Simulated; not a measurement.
# The stack of 1T-MnS2 under 2H-WSe2, shifted by two thirds of the diagonal between two gates, part 2 of 2

Aim: screening and gap of the neutral stack of 1T-MnS2 under 2H-WSe2, shifted by two thirds of the diagonal between oppositely charged gates.

Plane-wave DFT, r2SCAN-D4, built-in PAW.

So far, gap along the path (eV): step 3 (gated layer, displacement field 0) 0.0949; step 5 (displacement field -1.81 V/nm) 0.221; step 7 (displacement field -3.62 V/nm) 0.374.

### 8. Gated layer, displacement field 5.43 V/nm

The input, input.yaml:

```yaml
crystal:
  lattice:
    - [3.3235795213, 0.0, 0.0]
    - [-1.6617897607, 2.878304297, 0.0]
    - [0.0, 0.0, 48.5572291569]
  atoms:
    - { symbol: S, position: [0.6666666667, 0.3333333333, 0.40570684], spin: -0.07 }
    - { symbol: Mn, position: [0.0, 0.0, 0.432895576], spin: 2.96 }
    - { symbol: S, position: [0.3333333333, 0.6666666667, 0.4600966408], spin: -0.07 }
    - { symbol: Se, position: [0.0, 0.0, 0.5260788118] }
    - { symbol: W, position: [0.6666666667, 0.3333333333, 0.5601754123] }
    - { symbol: Se, position: [0.0, 0.0, 0.59429316] }
  periodic: [true, true, false]
  symmetry: { detect: true }
magnetization:
  spin_polarized: true
kpoints:
  mp_grid: { grid: [24, 24, 1] }
  band_path:
    path: [[0, 0, 0], [0.5, 0, 0], [0.33333333, 0.33333333, 0], [0, 0, 0]]
    npoints: 16
hamiltonian:
  xc: r2scan
  dispersion: d4
scf:
  occupations: { method: fermi_dirac, width: 0.02585 }
  convergence: { dr2_threshold: 1.0e-10 }
output:
  forces: true
  eigenvalues: true
  dos: { projected: true, e_range: [-3, 3], de: 0.01 }
  write_potential: true
  write_density: true
  volumetric_format: npy
  elf: true
external_charges:
  - { charge: 0, barrier: 10, axis: 3, height: 31.357, sigma: 0.25 }
  - { charge: -0.028699, axis: 3, height: 32.857, sigma: 0.33 }
  - { charge: 0, barrier: 10, axis: 3, height: 17.2, sigma: 0.25 }
  - { charge: 0.028699, axis: 3, height: 15.7, sigma: 0.33 }
```

On the command line:

```console
$ dft run input.yaml --threads 4 --pin off --max-ram 12288MiB --backend cpu --events-out ev --progress --plain --runs-dir out
```

Elapsed: 3.6 min, on 4 threads of Intel Xeon 6975P-C (Granite Rapids), shared host; peak memory 3.3 GiB.

There is no gap.

### 9. The series together

This step: plane-wave DFT, r2SCAN-D4, built-in PAW; response to a displacement field between two gates.

The potential behind each gate is read from every run and counted from the uncharged case.

Numbers from this step:

| Quantity | Value |
| --- | --- |
| electrostatic distance between the gates | 6.560 Å |
| geometric distance between the gates | 17.16 Å |

Electron's potential behind the upper gate less behind the lower, less the value without field. Table of step of the electron's potential energy between the gates by displacement field D/eps0:

```
displacement field D/eps0 (V/nm)  step of the electron's potential energy between the gates (eV)
                           -3.62                                                           -2.50
                           -1.81                                                           -1.23
                            0.00                                                               0
                            1.81                                                            1.17
                            3.62                                                            2.32
                            5.43                                                            3.45
```

Table of total moment by displacement field D/eps0:

| displacement field D/eps0 (V/nm) | total moment (μB) |
| --- | --- |
| -3.62 | 3.00 |
| -1.81 | 3.00 |
| 0.00 | 3.00 |
| 1.81 | 2.99 |
| 3.62 | 2.98 |
| 5.43 | 2.97 |

By hand: 5.43 V/nm over the 17.16 Å between the sheets would give 9.31 V in vacuum; the run has 3.45 V, as over 6.36 Å.

### 10. Varying the input

This step: plane-wave DFT, r2SCAN-D4, built-in PAW.

A run with a changed input: it repeats the earlier run at 1.81 V/nm with basis.ecutrho_ratio to 8, scf.algorithm to density_mixing and scf.n_extra_bands to 2.

input.yaml, the sections that differ from step 8:

```yaml
scf:
  occupations: { method: fermi_dirac, width: 0.02585 }
  convergence: { dr2_threshold: 1.0e-10 }
  algorithm: density_mixing
  n_extra_bands: 2
output:
  forces: true
  eigenvalues: true
  write_potential: true
  write_density: true
  volumetric_format: npy
external_charges:
  - { charge: 0, barrier: 10, axis: 3, height: 31.357, sigma: 0.25 }
  - { charge: -0.009566, axis: 3, height: 32.857, sigma: 0.33 }
  - { charge: 0, barrier: 10, axis: 3, height: 17.2, sigma: 0.25 }
  - { charge: 0.009566, axis: 3, height: 15.7, sigma: 0.33 }
basis:
  ecutrho_ratio: 8
# crystal, magnetization, kpoints, hamiltonian: as in step 8
```

Wall time 3.3 min (4 threads); peak memory 5 GiB.

This step gave:

* energy at zero smearing: -27073.9798 eV
* total moment: 2.991 μB
* site moments: -0.07036, 2.964, -0.07281, -0.002355, -0.003206, -3.91e-4 μB
* potential beyond the upper barrier and gate, less the barrier, from the Fermi level: 5.630 eV

Deep bands are left out, so band numbers here count from the lowest band kept and differ from the log's. The electronic bands at the labelled points (eV, zero at the Fermi level; # counts the bands kept):

```
  point  up #14  up #15  up #16  up #17  down #11  down #13  down #14  down #15
      Γ   -0.45   -0.45   -0.03    1.66     -0.52     -0.09      0.22      0.22
halfway   -1.43   -1.18   -0.89    0.37     -1.82     -0.89      0.30      1.29
      M   -2.17   -1.13   -1.01    1.11     -2.14     -1.01      0.01      1.15
halfway   -2.42   -2.18   -0.42    0.55     -2.78     -0.41      0.62      1.18
      K   -2.52   -2.41   -0.02    0.49     -3.10     -0.01      0.95      1.41
halfway   -1.44   -1.22   -0.84    0.51     -1.69     -0.84      0.73      1.17
      Γ   -0.45   -0.45   -0.03    1.66     -0.52     -0.09      0.22      0.22
```

Force by atom:

```csv
atom,x (eV/Å),y (eV/Å),z (eV/Å),size
S1,0.0000,0.0000,0.0725,0.0725
Mn2,0.0000,0.0000,0.0237,0.0237
S3,0.0000,0.0000,-0.0033,0.0033
Se4,0.0000,0.0000,0.0062,0.0062
W5,0.0000,0.0000,-0.0279,0.0279
Se6,0.0000,0.0000,-0.0991,0.0991
```

```
                                                                                quantity  this run  earlier run  difference
                                                                       total moment (μB)     2.991        2.991     -4.6e-7
potential beyond the upper barrier and gate, less the barrier, from the Fermi level (eV)     5.630        5.629      8.6e-5
```

Nothing in the table moves by 0.01 in its unit.

### 11. Varying the input

Another changed input: it repeats the earlier run at 1.81 V/nm with kpoints.mp_grid.grid from [24, 24, 1] to [12, 12, 1] and kpoints.mp_grid.shift to [0.5, 0.5, 0.0].

Edit input.yaml of step 10 so:

```diff
@@ -17,3 +17,3 @@
 kpoints:
-  mp_grid: { grid: [24, 24, 1] }
+  mp_grid: { grid: [12, 12, 1], shift: [0.5, 0.5, 0.0] }
   band_path:
@@ -27,4 +27,2 @@
   convergence: { dr2_threshold: 1.0e-10 }
-  algorithm: density_mixing
-  n_extra_bands: 2
 output:
@@ -40,3 +38 @@
   - { charge: 0.009566, axis: 3, height: 15.7, sigma: 0.33 }
-basis:
-  ecutrho_ratio: 8
```

Elapsed: 2.6 min, on 4 threads; peak memory 2.8 GiB.

```
                                                                                quantity  this run  earlier run  difference
                                                                       total moment (μB)     2.990        2.991     -3.2e-4
potential beyond the upper barrier and gate, less the barrier, from the Fermi level (eV)     5.636        5.629      0.0062
```

Nothing in the table moves by 0.01 in its unit. The run took 20 SCF cycles against 21.

The change did no harm here.

### 12. Results

```yaml
gap_with_uncharged_gates: 0.0949 eV
electrostatic_distance_between_the_gates: 6.56 Å
geometric_distance_between_the_gates: 17.2 Å
gap_at_5p43_v_nm: none
```

In words: The gap of 0.09 eV is closed at 5.4 V/nm. The layers screen the field: the voltage is that of a vacuum gap 10.6 Å narrower than the real distance. The gates are charged sheets behind model barriers, not atoms. Gaps are the smaller of those on the path and on the mesh; band edges between these points would make them smaller still. The magnetic order is the one reached from the typed start; other orders were not compared. Spin-orbit coupling is left out, which matters for the bands of elements this heavy.

[Logs are printed without paths, hosts, clocks, repeated set-up lines and the standing remarks that a program may print on its own settings, such as how far it seeks lower states.]

[Hosts, paths, dates, database ids (printed as entryN), source tags and the programs' standing remarks are cut or masked in the printed files.]

[Maps of the electrostatic potential energy from the program leave out the sawtooth potential of an applied field or a dipole correction, so their vacuum need not be flat; planar profiles and work functions include it.]
